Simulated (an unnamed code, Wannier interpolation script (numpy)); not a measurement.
**Spin Hall response of 1 ML V on Ir(001), 1 substrate layers**

Wanted: a Wannier model of 1 ML V on Ir(001), 1 substrate layers with spin–orbit coupling and its spin Hall conductivity.

Calculated with the unnamed code; PBEsol, plane waves, spinors with spin–orbit coupling; Wannier interpolation.

### 1. Starting point

The cell holds 2 atoms: 1 Ir and 1 V. Its edges and angles: a = 2.709 Å, b = 2.709 Å, c = 15.895 Å, α = 90.0°, β = 90.0°, γ = 90.0°. pseudomorphic film on a typed substrate lattice, hard-sphere layer spacings, unrelaxed, 14 A of vacuum. Vacuum lies along c.

 

### 2. Self-consistent run

Anomalous and spin Hall currents need spin–orbit coupling here, so the states are spinors from the start. The run fixes the density and the energy scale for the windows of the Wannier step. With the coupling on, the direction of the moments lowers the symmetry and decides which components may be finite. A path through the zone is solved too, as a test for the model.

Starting order: parallel moments, majority spin along (0.00, 0.00, 1.00).

The input, input.yaml:

```yaml
crystal:
  lattice:
    - [2.709068, 0.0, 0.0]
    - [0.0, 2.709068, 0.0]
    - [0.0, 0.0, 15.89499]
  atoms:
    - { symbol: Ir, position: [0.0, 0.0, 0.44039], spin: 1.0, spin_axis: [0.0, 0.0, 1.0] }
    - { symbol: V, position: [0.5, 0.5, 0.55961], spin: 1.5, spin_axis: [0.0, 0.0, 1.0] }
kpoints:
  mp_grid: { grid: [8, 8, 1] }
  band_path:
    path: [[0.0, 0.0, 0.0], [0.0, 0.5, 0.0], [0.5, 0.5, 0.0], [0.0, 0.0, 0.0]]
    npoints: 15
scf:
  occupations: { method: fermi_dirac, width: 0.05 }
  n_extra_bands: 24
  max_iter: 120
hamiltonian:
  xc: pbesol
  pseudopotentials: { kind: nc_fr }
magnetization:
  noncollinear: true
  spin_orbit: true
basis:
  ecutwfc: 910.0
output:
  write_bands: true
  eigenvalues: true
checkpoint:
  write: ck
```

The run is started by

```bash
> dft run input.yaml --threads 2 --pin off --max-ram 6144MiB --backend cpu --events-out ev --progress --plain --runs-dir out
```

Numbers of over 12 decimals in the logs are rounded to 6 here.

Output:

```text
Warning: basis.ecutwfc = 910 eV is below the records' recommended 1142.878222 eV, and the density's cutoff is lower with it unless basis.ecutrho_ratio is high enough to keep the records' density cutoff: compare with a run at a higher cutoff
scf.n_extra_bands = 24 over 30 filled bands (N_el = 30.0): the run solves 54 bands
Engine: dft, aarch64-unknown-linux-gnu
Pseudopotentials: kind: nc_fr
Pseudopotential: Ir, nc_fr, valence charge 17, recommended cutoff 925.187132 eV (normal), Ir.nc_fr.paw (PseudoDojo's, or run here from an input of PseudoDojo's: the run reads no file of this project's for it)
Pseudopotential: V, nc_fr, valence charge 13, recommended cutoff 1142.878222 eV (normal), V.nc_fr.paw (PseudoDojo's, or run here from an input of PseudoDojo's: the run reads no file of this project's for it)
Functional definition: PBEsol
  exchange = pbesol_x
  correlation = pbesol_c
Crystal: 2 atoms, lattice volume = 116.654 Å³
Basis set: ecut = 910 eV, 7263 PW (Γ)
Bands: 54, of which v1, the nominal top of the filled ones, is band 30 counted from 1 (29 counted from 0)
Symmetry: 4 space group operations + 4 with time reversal
Magnetic group: BNS 99.167 (UNI 827), of the structure as read, at distance tolerance 4.9e-5 Å
k-points: 15 of 64 (time reversal used)
Projection manifold: j_resolved (fully-relativistic pseudo-atomic orbitals)
Non-local potential: Ir, projectors of the file, l = 0: 2, l = 1: 4, l = 2: 4, l = 3: 4
Non-local potential: V, projectors of the file, l = 0: 2, l = 1: 4, l = 2: 4
Initial density: superposition of atomic densities (neutral atoms: chi_scale 0, normalization atom)
Starting moments: Σ|m| = 2.5 μB on 2 of 2 sites
Initial wavefunctions: pseudopotential atomic-orbital guess
Functional: x = pbesol(κ = 0.804, μ = 0.123457), c = pbesol(β = 0.046)
SCF iter   1: F=—  HF=-5142.697054 eV  |F-HF|=—  |Δ(HF+E_count)|=         —  Δρ=5.09e-2  dr2=5.64e0  dr2_m=6.94e-1  ethr=3.10e-3  |M|=1.39e0 ∫|m|=1.40e0 μB  |m|>n=1.2e-1 m-floor=1.2e-1 τ_xc=0.0e0 mc-row=1.2e-1  β_m=0.30  ⟨swp⟩=15.1  Hψ=7246  notcnv=0  defer=134
preconditioner: auto → none  [metal: Δε(μ)=0.055 eV  Ē_g=9.394 eV  σ=0.050 eV  W_gap=0.27  n_scr=10 (ndim 8)  ℏωp=12.9 eV  f_vac=0.615  D(μ)=3.01/eV (n_scr^D=10)  sad-step TF]
SCF iter   2: F=—  HF=-5142.262725 eV  |F-HF|=—  |Δ(HF+E_count)|=   4.34e-1  Δρ=3.86e-2  dr2=3.60e0  dr2_m=3.98e-1  ethr=3.10e-3  |M|=1.31e0 ∫|m|=1.32e0 μB  |m|>n=5.1e-2 m-floor=5.2e-2 τ_xc=1.3e-3 mc-row=5.2e-2 uncertified=20  β_m=0.30  ⟨swp⟩=2.6  Hψ=1120  notcnv=0  defer=185
SCF iter   3: F=—  HF=-5143.632383 eV  |F-HF|=—  |Δ(HF+E_count)|=    1.37e0  Δρ=1.17e-1  dr2=7.56e1  dr2_m=1.47e-1  ethr=3.10e-3  |M|=1.60e0 ∫|m|=1.61e0 μB  |m|>n=7.7e-5 m-floor=7.7e-5 τ_xc=3.8e-3 mc-row=7.7e-5 uncertified=10995  β_m=0.30  ⟨swp⟩=5.8  Hψ=1631  notcnv=0  defer=185
SCF iter   4: F=—  HF=-5141.770262 eV  |F-HF|=—  |Δ(HF+E_count)|=    1.86e0  Δρ=3.32e-2  dr2=4.83e0  dr2_m=1.94e-1  ethr=3.10e-3  |M|=1.15e0 ∫|m|=1.16e0 μB  |m|>n=7.1e-3 m-floor=1.4e-2 τ_xc=4.3e-3 mc-row=1.4e-2 uncertified=5509  β_m=0.30  ⟨swp⟩=3.7  Hψ=1424  notcnv=0  defer=184
SCF iter   5: F=—  HF=-5141.622081 eV  |F-HF|=—  |Δ(HF+E_count)|=   1.48e-1  Δρ=1.99e-2  dr2=1.33e-1  dr2_m=1.06e-1  ethr=3.10e-3  |M|=1.09e0 ∫|m|=1.12e0 μB  |m|>n=1.0e-2 m-floor=1.2e-2 τ_xc=3.0e-3 mc-row=1.2e-2 uncertified=3792  β_m=0.30  ⟨swp⟩=3.1  Hψ=1374  notcnv=0  defer=194
SCF iter   6: F=—  HF=-5141.619852 eV  |F-HF|=—  |Δ(HF+E_count)|=   2.23e-3  Δρ=1.45e-2  dr2=7.41e-2  dr2_m=5.64e-2  ethr=4.43e-4  |M|=1.06e0 ∫|m|=1.09e0 μB  |m|>n=6.6e-3 m-floor=1.2e-2 τ_xc=2.5e-3 mc-row=1.2e-2 uncertified=12413  β_m=0.30  ⟨swp⟩=4.5  Hψ=1639  notcnv=0  defer=196
SCF iter   7: F=—  HF=-5141.613379 eV  |F-HF|=—  |Δ(HF+E_count)|=   6.47e-3  Δρ=1.28e-2  dr2=2.67e-3  dr2_m=4.35e-2  ethr=2.47e-4  |M|=9.80e-1 ∫|m|=1.03e0 μB  |m|>n=1.7e-2 m-floor=3.1e-2 τ_xc=2.2e-3 mc-row=3.1e-2 uncertified=14251  β_m=0.30  ⟨swp⟩=3.2  Hψ=1265  notcnv=0  defer=190
SCF iter   8: F=—  HF=-5141.619768 eV  |F-HF|=—  |Δ(HF+E_count)|=   6.39e-3  Δρ=1.04e-2  dr2=3.50e-4  dr2_m=2.92e-2  ethr=8.89e-6  |M|=9.34e-1 ∫|m|=9.94e-1 μB  |m|>n=2.6e-2 m-floor=4.8e-2 τ_xc=2.0e-3 mc-row=4.8e-2 uncertified=13055  β_m=0.30  ⟨swp⟩=3.0  Hψ=1238  notcnv=0  defer=186
SCF iter   9: F=—  HF=-5141.624373 eV  |F-HF|=—  |Δ(HF+E_count)|=   4.60e-3  Δρ=8.84e-3  dr2=2.41e-5  dr2_m=2.09e-2  ethr=1.17e-6  |M|=8.89e-1 ∫|m|=9.62e-1 μB  |m|>n=2.0e-2 m-floor=3.8e-2 τ_xc=1.9e-3 mc-row=3.8e-2 uncertified=14030  β_m=0.30  ⟨swp⟩=2.7  Hψ=1126  notcnv=0  defer=186
Mixer restart at iter 9: flushing history
spin-set hold released at iteration 9 (site moments contracting): the magnetisation degrees of freedom join the quasi-Newton model from the next iteration; the mixer history was flushed
[...]
SCF iter  29: F=—  HF=-5141.661364 eV  |F-HF|=—  |Δ(HF+E_count)|=   2.07e-7  Δρ=1.53e-5  dr2=8.80e-7  dr2_m=7.77e-8  ethr=2.01e-9  |M|=7.19e-2 ∫|m|=7.43e-2 μB  |m|>n=0.0e0 m-floor=0.0e0 τ_xc=4.6e-5 mc-row=0.0e0  β_m=0.56  ⟨swp⟩=2.9  Hψ=1135  notcnv=0  defer=189
SCF iter  30: F=—  HF=-5141.661364 eV  |F-HF|=—  |Δ(HF+E_count)|=   5.79e-8  Δρ=1.00e-5  dr2=3.26e-7  dr2_m=3.51e-8  ethr=2.01e-9  |M|=7.00e-2 ∫|m|=7.23e-2 μB  |m|>n=0.0e0 m-floor=0.0e0 τ_xc=4.9e-5 mc-row=0.0e0 uncertified=1  β_m=0.53  ⟨swp⟩=3.5  Hψ=1181  notcnv=0  defer=189
SCF iter  31: F=—  HF=-5141.661364 eV  |F-HF|=—  |Δ(HF+E_count)|=   1.69e-7  Δρ=6.67e-6  dr2=2.05e-8  dr2_m=1.28e-8  ethr=3.33e-10  |M|=6.68e-2 ∫|m|=6.90e-2 μB  |m|>n=0.0e0 m-floor=0.0e0 τ_xc=4.7e-5 mc-row=0.0e0 uncertified=1  β_m=0.71  ⟨swp⟩=20.3  Hψ=7363  notcnv=0
SCF iter  32: F=—  HF=-5141.661364 eV  |F-HF|=—  |Δ(HF+E_count)|=   2.89e-8  Δρ=9.30e-6  dr2=3.42e-7  dr2_m=5.11e-9  ethr=6.85e-11  |M|=6.69e-2 ∫|m|=6.90e-2 μB  |m|>n=0.0e0 m-floor=0.0e0 τ_xc=4.5e-5 mc-row=0.0e0  β_m=0.48  ⟨swp⟩=5.5  Hψ=2275  notcnv=0  recentre
SCF iter  33: F=—  HF=-5141.661364 eV  |F-HF|=—  |Δ(HF+E_count)|=   3.86e-8  Δρ=4.08e-6  dr2=1.39e-8  dr2_m=4.69e-9  ethr=6.85e-11  |M|=6.78e-2 ∫|m|=6.99e-2 μB  |m|>n=0.0e0 m-floor=0.0e0 τ_xc=4.2e-5 mc-row=0.0e0  β_m=0.41  ⟨swp⟩=4.3  Hψ=2864  notcnv=0
SCF iter  34: F=—  HF=-5141.661364 eV  |F-HF|=—  |Δ(HF+E_count)|=   1.56e-7  Δρ=1.84e-6  dr2=8.84e-10  dr2_m=1.38e-9  ethr=4.65e-11  |M|=7.17e-2 ∫|m|=7.40e-2 μB  |m|>n=0.0e0 m-floor=0.0e0 τ_xc=5.1e-5 mc-row=0.0e0  β_m=0.60  ⟨swp⟩=8.8  Hψ=3537  notcnv=0
SCF iter  35: F=—  HF=-5141.661364 eV  |F-HF|=—  |Δ(HF+E_count)|=   1.49e-8  Δρ=1.38e-6  dr2=1.12e-10  dr2_m=7.61e-10  ethr=2.95e-12  |M|=7.27e-2 ∫|m|=7.50e-2 μB  |m|>n=0.0e0 m-floor=0.0e0 τ_xc=5.2e-5 mc-row=0.0e0  β_m=0.80  ⟨swp⟩=6.9  Hψ=2905  notcnv=0
SCF iter  36: F=—  HF=-5141.661364 eV  |F-HF|=—  |Δ(HF+E_count)|=   4.37e-9  Δρ=5.30e-7  dr2=7.04e-10  dr2_m=7.00e-11  ethr=1.00e-12  |M|=7.39e-2 ∫|m|=7.62e-2 μB  |m|>n=0.0e0 m-floor=0.0e0 τ_xc=5.4e-5 mc-row=0.0e0  β_m=0.70  ⟨swp⟩=8.4  Hψ=3654  notcnv=0
SCF iter  37: F=—  HF=-5141.661364 eV  |F-HF|=—  |Δ(HF+E_count)|=  2.56e-10  Δρ=6.14e-7  dr2=1.99e-9  dr2_m=3.28e-11  ethr=1.00e-12  |M|=7.40e-2 ∫|m|=7.63e-2 μB  |m|>n=0.0e0 m-floor=0.0e0 τ_xc=5.4e-5 mc-row=0.0e0  β_m=0.52  ⟨swp⟩=6.1  Hψ=2511  notcnv=0  recentre
SCF iter  38: F=-5141.661364 eV  HF=-5141.661364 eV  |F-HF|=9.09e-12  |Δ(HF+E_count)|=  5.81e-10  Δρ=1.93e-7  dr2=4.81e-11  dr2_m=1.03e-11  ethr=1.00e-12  |M|=7.37e-2 ∫|m|=7.60e-2 μB  |m|>n=0.0e0 m-floor=0.0e0 τ_xc=5.3e-5 mc-row=0.0e0  ⟨swp⟩=6.4  Hψ=2462  notcnv=0
SCF 1 converged in 38 iterations: F = -5141.661364 eV  dr2 = 4.81e-11
NSCF: frozen V_eff on 46 k-points
SCF converged after 38 iterations
Magnetization: |M| = 0.0737 μB,  M = (+0.0000, -0.0000, +0.0737) μB
Absolute magnetization: 0.0760 μB (∫|m|)
  site 0: m = (-0.0000, -0.0000, +0.0046) μB, |m| = 0.0046 μB  (R = 1.11 Å)
  site 1: m = (+0.0000, -0.0000, +0.0448) μB, |m| = 0.0448 μB  (R = 1.11 Å)
Free energy (F): -5141.661364 eV
Harris-Foulkes:  -5141.661364 eV  (|F-HF|=9.09e-12)
Internal energy: -5141.635252 eV  (E = F + TS)
E sigma→0 (E₀):  -5141.648308 eV
Entropy (-TS):   -0.026113 eV (-13.056 meV/atom)
Fermi energy:    1.449591 eV
--- Per-component energies (eV) ---
  E_band       = -828.277238
  E_kinetic    = 1699.292990
  E_local      = -20956.153972  (includes V_loc(G=0)·N_el)
  E_nonlocal   = 163.916459
  E_hartree    = 9497.621260
  E_xc         = -896.758924
  E_vxc        = -730.574443  (∫ρ·V_xc dr)
  E_ewald      = 5350.446934
  E_smearing   = -0.026113  (= −TS)
  E_closure    = 0.000000  (closes the sum)
  Σ components = -5141.661364   (vs F -5141.661364, Δ=0.00e0)
--- Band table (eV; the first three rows and the last of 15) ---
  k-point 0: bands = [... 26 lower, 0.5950, 0.6012, 0.8033, 0.8136, 1.3333, 1.4086, 2.3119, 2.3123, ... 20 higher]
  k-point 1: bands = [... 26 lower, 0.4394, 0.6394, 0.9889, 1.1109, 1.4147, 1.5246, 1.8158, 2.0032, ... 20 higher]
  k-point 2: bands = [... 26 lower, 0.7841, 0.8334, 0.9113, 0.9784, 1.0287, 1.2887, 1.8147, 1.8573, ... 20 higher]
  k-point 14: bands = [... 26 lower, 1.9141, 1.9539, 2.2030, 2.2059, 2.9294, 3.0021, 4.0554, 4.0594, ... 20 higher]
```

It took 3.8 min on 2 threads of Arm Neoverse V2, shared host; peak memory 1.2 GiB; 7.6 min of CPU time.

This step gave:

- Fermi energy: 1.450 eV
- magnetization: 0.07373 μB

Spin moment about the atom, smooth weight 0.5 Å wide by atom:

| atom | x (μB) | y (μB) | z (μB) | size |
| --- | --- | --- | --- | --- |
| Ir1 | 0.0000 | 0.0000 | 0.0044 | 0.0044 |
| V2 | 0.0000 | 0.0000 | 0.0429 | 0.0429 |

The largest moment falls to 0.043 μB, under the 0.15 μB that was set as the limit, so the next steps treat the state as non-magnetic and average over time reversal.

The cutoff lies under the one recommended for these potentials, to save time; total energies need not be converged at it.

### 3. Wannier functions

Hall sums need up to millions of k-points, far too many to solve directly. Wannier functions carry the Hamiltonian from a coarse mesh to any point. States in the frozen window are kept exactly on the mesh, and the wide outer window gives the s and p orbitals states to project on.

Trial orbitals: Ir 6s, Ir 6p, Ir 5d, V 4s, V 4p and V 3d (36 spinor functions). The windows are counted from the Fermi energy of the run before: outer to 38.0 eV above it, frozen to 3.0 eV.

input.yaml, the sections that differ from step 2:

```yaml
kpoints:
  mp_grid: { grid: [8, 8, 1] }
checkpoint:
  read: ck
  post_process_only: true
output:
  wannier:
    kmesh: [5, 5, 1]
    projections:
      - { species: Ir, l: s, shell: 6 }
      - { species: Ir, l: p, shell: 6 }
      - { species: Ir, l: d, shell: 5 }
      - { species: V, l: s, shell: 4 }
      - { species: V, l: p, shell: 4 }
      - { species: V, l: d, shell: 3 }
    seedname: w
    disentanglement: { window: [-6.05, 39.45], frozen_window: [-6.05, 4.45] }
# crystal, scf, hamiltonian, magnetization, basis: as in step 2
```

Output:

```text
[...]
Ir: the file doesn't list 6p, so it is added from the neutral free atom
V: the file doesn't list 4p, so it is added from the neutral free atom
[...]
Crystal: 2 atoms, lattice volume = 116.654 Å³
Basis set: ecut = 910 eV, 7263 PW (Γ)
Bands: 54, of which v1, the nominal top of the filled ones, is band 30 counted from 1 (29 counted from 0)
Symmetry: 4 space group operations + 4 with time reversal
[...]
k-points: 15 of 64 (time reversal used)
Projection manifold: j_resolved (fully-relativistic pseudo-atomic orbitals)
[...]
Stability of the state it starts from, as read at its close in the noncollinear treatment: not read negative (Ritz values of 1 − χ₀K, real part plus size of imaginary part, from 0.012 to 0.018, by its mixing steps under the symmetry group of the SCF that read it)
Starting moments: Σ|m| = 2.5 μB on 2 of 2 sites; this step starts from the density that it was given
[...]
NSCF: frozen V_eff on 15 k-points
SCF 1: post-processed at a frozen density
[...]
the Wannier pass solved 8 of the 25 points of its mesh, and has the states at the others by symmetry: states obtained by the crystal's operations at points that were solved too leave a residual of 1.97e-13 eV (read by the count's bands and the next), within 1.11e-5 eV
[...]
post-processed at a frozen density (a non-self-consistent diagonalisation pass)
Frozen density: held to its close (this run's Kohn–Sham map moves it by 1.003 times the closing residual that it is held to, a close tighter than 2.5e-8 e/Å³ being held as that figure; up to 4 times is held)
Magnetization: |M| = 0.0737 μB,  M = (+0.0000, -0.0000, +0.0737) μB
Absolute magnetization: 0.0760 μB (∫|m|)
  site 0: m = (-0.0000, -0.0000, +0.0046) μB, |m| = 0.0046 μB  (R = 1.11 Å)
  site 1: m = (+0.0000, -0.0000, +0.0448) μB, |m| = 0.0448 μB  (R = 1.11 Å)
Free energy (F): -5141.661364 eV
[...]
Internal energy: -5141.635252 eV  (E = F + TS)
E sigma→0 (E₀):  -5141.648308 eV
Entropy (-TS):   -0.026113 eV (-13.056 meV/atom)
Fermi energy:    1.449591 eV
[...]
--- Band table (eV; the first three rows and the last of 15) ---
  k-point 0: bands = [... 26 lower, 0.5950, 0.6012, 0.8033, 0.8136, 1.3333, 1.4086, 2.3119, 2.3123, ... 20 higher]
  k-point 1: bands = [... 26 lower, 0.4394, 0.6394, 0.9889, 1.1109, 1.4147, 1.5246, 1.8158, 2.0032, ... 20 higher]
  k-point 2: bands = [... 26 lower, 0.7841, 0.8334, 0.9113, 0.9784, 1.0287, 1.2887, 1.8147, 1.8573, ... 20 higher]
  k-point 14: bands = [... 26 lower, 1.9141, 1.9539, 2.2030, 2.2059, 2.9294, 3.0021, 4.0554, 4.0594, ... 20 higher]
```

Wall time 7.6 min (2 threads); peak memory 2.1 GiB; 15 min of CPU time.

The run wrote the overlaps, projections and energies for the next step.

(Part 1 of 2 ends here.)

[Logs and program files are shortened in this print: banners, set-up blocks, solver, clock and traceback lines can be left out without a mark of their own.]

[Logs are printed without paths, hosts, clocks, repeated set-up lines and the standing remarks that a program may print on its own settings, such as how far it seeks lower states.]

[Hosts, paths, dates, database ids (printed as entryN), source tags and the programs' standing remarks are cut or masked in the printed files.]

[Where a cell is said to come from a database of computed structures, the database is the Materials Project.]

[Lattice constants of own cells that a recipe calls measured were typed without a cited source.]

[This study's Quantum ESPRESSO runs used version 7.5.]
